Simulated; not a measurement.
# Amorphous SiO: valence band and core levels

Wanted: XPS lines and valence band of amorphous SiO, from a random start taken through short hot and cool dynamics.

Method: DFT, LDA, plane-wave PAW, scalar-relativistic; PAW set soft_1.

### Step 1. Set-up

The cell holds 30 atoms: 15 Si and 15 O. Its edges and angles: a = 7.993 Å, b = 7.993 Å, c = 7.993 Å, α = 90.0°, β = 90.0°, γ = 90.0°. How the cell was made: glass; density 2.15 g/cm³; hottest run set to 3400 K; random start, relaxed, three short dynamics runs, relaxed.

### Step 2. Relaxing the atoms

Random starting positions are first pushed apart, with loose settings.

Input file input.yaml:

```yaml
crystal:
  lattice:
    - [7.9933902033, 0.0, 0.0]
    - [0.0, 7.9933902033, 0.0]
    - [0.0, 0.0, 7.9933902033]
  atoms:
    - { symbol: Si, position: [0.0856491671, 0.2368105066, 0.8012744652] }
    - { symbol: Si, position: [0.5821620361, 0.0941286422, 0.4331269402] }
    - { symbol: Si, position: [0.4790512981, 0.1597389146, 0.7345771514] }
    - { symbol: Si, position: [0.1136720199, 0.3912281905, 0.5167401826] }
    - { symbol: Si, position: [0.4306280204, 0.5867985714, 0.7378377873] }
    - { symbol: Si, position: [0.6962159967, 0.292720749, 0.0014900835] }
    - { symbol: Si, position: [0.8917110704, 0.5851629399, 0.4713096652] }
    - { symbol: Si, position: [0.7732770096, 0.0303460077, 0.7069650957] }
    - { symbol: Si, position: [0.2187154246, 0.8298868743, 0.6576522109] }
    - { symbol: Si, position: [0.7587054612, 0.8784801847, 0.1023199219] }
    - { symbol: Si, position: [0.1463345698, 0.6984263449, 0.291978616] }
    - { symbol: Si, position: [0.6236927281, 0.606883788, 0.9705587631] }
    - { symbol: Si, position: [0.3692863061, 0.0848947722, 0.1935275815] }
    - { symbol: Si, position: [0.6798841672, 0.3682818351, 0.5897002868] }
    - { symbol: Si, position: [0.392970444, 0.3488515772, 0.3480197354] }
    - { symbol: O, position: [0.921427462, 0.5629220649, 0.7439102074] }
    - { symbol: O, position: [0.9471406632, 0.8421153871, 0.7440063436] }
    - { symbol: O, position: [0.389854874, 0.7066524111, 0.0881328438] }
    - { symbol: O, position: [0.6653466802, 0.3328566878, 0.1972187683] }
    - { symbol: O, position: [0.9318454233, 0.2438964933, 0.1470643074] }
    - { symbol: O, position: [0.5363164511, 0.9369338457, 0.1260188515] }
    - { symbol: O, position: [0.9998030283, 0.1436369463, 0.5372977244] }
    - { symbol: O, position: [0.1739113494, 0.7678302622, 0.9376310347] }
    - { symbol: O, position: [0.4157019239, 0.8473039702, 0.2367669227] }
    - { symbol: O, position: [0.703889108, 0.3082567557, 0.3718809492] }
    - { symbol: O, position: [0.8727650626, 0.564917845, 0.9648155496] }
    - { symbol: O, position: [0.6861509613, 0.5609786443, 0.6637430302] }
    - { symbol: O, position: [0.5624684694, 0.666376925, 0.3239121955] }
    - { symbol: O, position: [0.390948789, 0.3565715039, 0.7189069302] }
    - { symbol: O, position: [0.8940218566, 0.4011253999, 0.2703608141] }
kpoints:
  mp_grid: { grid: [1, 1, 1] }
scf:
  occupations: { method: fermi_dirac, width: 0.1 }
  n_extra_bands: 21
hamiltonian:
  xc: lda
  pseudopotentials: { kind: paw, paw: { folder: soft_1 }, xc_functional: pbe }
output:
  forces: true
basis:
  ecutwfc: 320
relax:
  f_tol: 0.2
  max_steps: 25
```

On the command line:

```bash
$ dft run input.yaml --threads 8 --pin off --max-ram 23552MiB --backend cpu --events-out ev --progress --plain --runs-dir out
```

Numbers of over 12 decimals in the logs are rounded to 6 here.

Log:

```text
Warning: basis.ecutwfc = 320 eV is below the records' recommended 420 eV, and the density's cutoff is lower with it unless basis.ecutrho_ratio is high enough to keep the records' density cutoff: compare with a run at a higher cutoff
scf.n_extra_bands = 21 over 75 filled bands (N_el = 150.0): the run solves 96 bands
Engine: dft, x86_64-unknown-linux-gnu
Pseudopotentials: kind: paw
Pseudopotential: Si, paw, valence charge 4, recommended cutoff 420 eV (normal), soft_1/Si.paw
Pseudopotential: O, paw, valence charge 6, recommended cutoff 420 eV (normal), soft_1/O.paw
Functional definition: SPW92
  exchange = slater_x
  correlation = pw_c
Crystal: 30 atoms, lattice volume = 510.732 Å³
Basis set: ecut = 320 eV, 6619 PW (Γ)
Bands: 96, of which v1, the nominal top of the filled ones, is band 75 counted from 1 (74 counted from 0)
Symmetry: 1 space group operations
Space group: P1 (ITA 1), of the structure as read, at distance tolerance 8.0e-5 Å
k-points: 1
Non-local potential: Si, projectors of the file, l = 0: 2, l = 1: 2, l = 2: 1
Non-local potential: O, projectors of the file, l = 0: 2, l = 1: 2, l = 2: 1
PAW form: soft (Blöchl's): semilocal exchange-correlation on the pseudo side does not see the compensation charge
PAW frozen core: Si, regenerated for the run's functional, and the local potential with it (the file was generated under x = pbe(κ = 0.804, μ = 0.219515), c = pbe(β = 0.066725))
PAW frozen core: O, regenerated for the run's functional, and the local potential with it (the file was generated under x = pbe(κ = 0.804, μ = 0.219515), c = pbe(β = 0.066725))
PAW one-centre angular grid: Si, 110 points (default); XC on 64 Gauss nodes
PAW one-centre angular grid: O, 110 points (default); XC on 64 Gauss nodes
Initial density: superposition of atomic densities (chi_scale 0.1, normalization cell), built separately for each of the 2 bonded fragments (scf.initial_density.interfragment_charge_transfer: auto; true builds it for the cell as a whole; a typed value also counts as a typed key of the start: scf.initial_density.chi_scale says what that changes, if anything)
Initial wavefunctions: pseudopotential atomic-orbital guess
Functional: x = slater, c = lda
SCF iter   1: F=—  HF=-17434.350880 eV  |F-HF|=—  |Δ(HF+E_count)|=         —  Δρ=1.71e-1  dr2=3.77e2  ethr=3.10e-3  ⟨swp⟩=8.0  Hψ=492  notcnv=0
preconditioner: auto → LDOS  [metal: Δε(μ)=0.065 eV  Ē_g=7.803 eV  σ=0.100 eV  W_gap=0.16  n_scr=92 (ndim 8)  ℏωp=19.6 eV  f_vac=0.017  D(μ)=17.98/eV (n_scr^D=146)  β→1.0]
SCF iter   2: F=—  HF=-17415.768248 eV  |F-HF|=—  |Δ(HF+E_count)|=    1.86e1  Δρ=1.67e-1  dr2=1.89e2  ethr=3.10e-3  ⟨swp⟩=8.0  Hψ=440  notcnv=0  defer=1
SCF iter   3: F=—  HF=-17403.029826 eV  |F-HF|=—  |Δ(HF+E_count)|=    1.27e1  Δρ=6.33e-2  dr2=3.33e1  ethr=3.10e-3  ⟨swp⟩=4.0  Hψ=256  notcnv=0
[...]
relax step   5: F+E_penalty+E_count = -17425.87738177 eV  Δ(F+E_penalty+E_count) = -6.232e0 eV  max|allowed force component| = 5.007e0 eV/Å  Δτ_max = 0.1950 Å  (7 SCF iters, dr2 threshold 1.00e-4 eV, accepted)
relax step  10: F+E_penalty+E_count = -17449.32012215 eV  Δ(F+E_penalty+E_count) = -2.468e0 eV  max|allowed force component| = 2.233e0 eV/Å  Δτ_max = 0.1920 Å  (7 SCF iters, dr2 threshold 1.00e-4 eV, accepted)
relax step  15: F+E_penalty+E_count = -17456.11371512 eV  Δ(F+E_penalty+E_count) = -9.376e-1 eV  max|allowed force component| = 1.221e0 eV/Å  Δτ_max = 0.1951 Å  (6 SCF iters, dr2 threshold 1.00e-4 eV, accepted)
relax step  20: F+E_penalty+E_count = -17459.45229871 eV  Δ(F+E_penalty+E_count) = -6.169e-1 eV  max|allowed force component| = 5.747e-1 eV/Å  Δτ_max = 0.1948 Å  (6 SCF iters, dr2 threshold 1.00e-4 eV, accepted)
relax step  25: F+E_penalty+E_count = -17460.87111563 eV  Δ(F+E_penalty+E_count) = -2.374e-1 eV  max|allowed force component| = 4.340e-1 eV/Å  Δτ_max = 0.1907 Å  (10 SCF iters, accepted)
Step failed. What follows is not a result of the run: it is the report of the last solve that finished, which converged after 10 SCF iterations.
Free energy (F): -17460.871116 eV
Harris-Foulkes:  -17460.871116 eV  (|F-HF|=2.24e-8)
Internal energy: -17460.795161 eV  (E = F + TS)
E sigma→0 (E₀):  -17460.833138 eV
Entropy (-TS):   -0.075955 eV (-2.532 meV/atom)
Fermi energy:    4.674618 eV
--- Per-component energies (eV) ---
  E_band       = -666.631040
  E_kinetic    = 3192.661222
  E_local      = -10173.152762  (includes V_loc(G=0)·N_el)
  E_nonlocal   = 1137.934456
  E_hartree    = 3975.851748
  E_xc         = -1898.222882
  E_vxc        = -2081.711452  (∫ρ·V_xc dr)
  E_paw        = -9546.113910  (= ΣΔE_a)
  E_vpaw       = -694.097485  (= ΣTr[D̂ρ^β])
  E_aug_tail   = 0.035637  (compensation charges beyond the density's cutoff)
  E_ewald      = -4152.507456
  E_core_change = 2.718784  (= ΣΔE_core)
  E_smearing   = -0.075955  (= −TS)
  E_closure    = 0.000000  (closes the sum)
  Σ components = -17460.871116   (vs F -17460.871116, Δ=0.00e0)
--- Forces (eV/Å), atoms counted from 1 ---
  atom   1  Si     0.03880807    -0.05457281    -0.10270790
  atom   2  Si     0.07815831     0.01176190     0.00250783
  atom   3  Si     0.14680269    -0.04678920    -0.11805410
  atom   4  Si    -0.14092936    -0.00120769     0.29344229
  atom   5  Si     0.03192623    -0.14797801     0.01516553
  atom   6  Si    -0.04077842     0.07179266    -0.04102850
  atom   7  Si     0.33087763     0.17844705     0.08240843
  atom   8  Si    -0.06057658     0.03583299     0.02673693
[...]
atom  27  O     -0.00853850     0.06541590     0.02972927
  atom  28  O      0.09115337     0.00861543     0.02308668
  atom  29  O     -0.06994909     0.05156612     0.02111944
  atom  30  O      0.01941091    -0.18213040    -0.27612354
  max |Σ_I F_I| component: 1.21e-4 eV/Å
End of that report.
Error: geometry relaxation did not converge after 25 steps: max|allowed force component| = 4.34e-1 eV/Å (threshold 2.0e-1). Raise `relax.max_steps` over both its present limit and 25, loosen `relax.f_tol`, or start from a geometry closer to equilibrium. Where this run's directory can be resumed (`checkpoint.write`), a resume goes on for up to `relax.max_steps` more
```

The job ended after 12 s (8 threads of Intel Xeon 6975P-C (Granite Rapids), shared host; peak memory 0.45 GiB).

The run stopped before the relaxation met all its tests.

The program's message: “Error: geometry relaxation did not converge after 25 steps: max|allowed force component| = 4.34e-1 eV/Å (threshold 2.0e-1). Raise `relax.max_steps` over both its present limit and 25, loosen `relax.f_ …”

(Part 1 of 7 ends here.)

[Logs are printed without paths, hosts, clocks, repeated set-up lines and the standing remarks that a program may print on its own settings, such as how far it seeks lower states.]

[Hosts, paths, dates, database ids (printed as entryN), source tags and the programs' standing remarks are cut or masked in the printed files.]

[Maps of the electrostatic potential energy from the program leave out the sawtooth potential of an applied field or a dipole correction, so their vacuum need not be flat; work functions include it.]
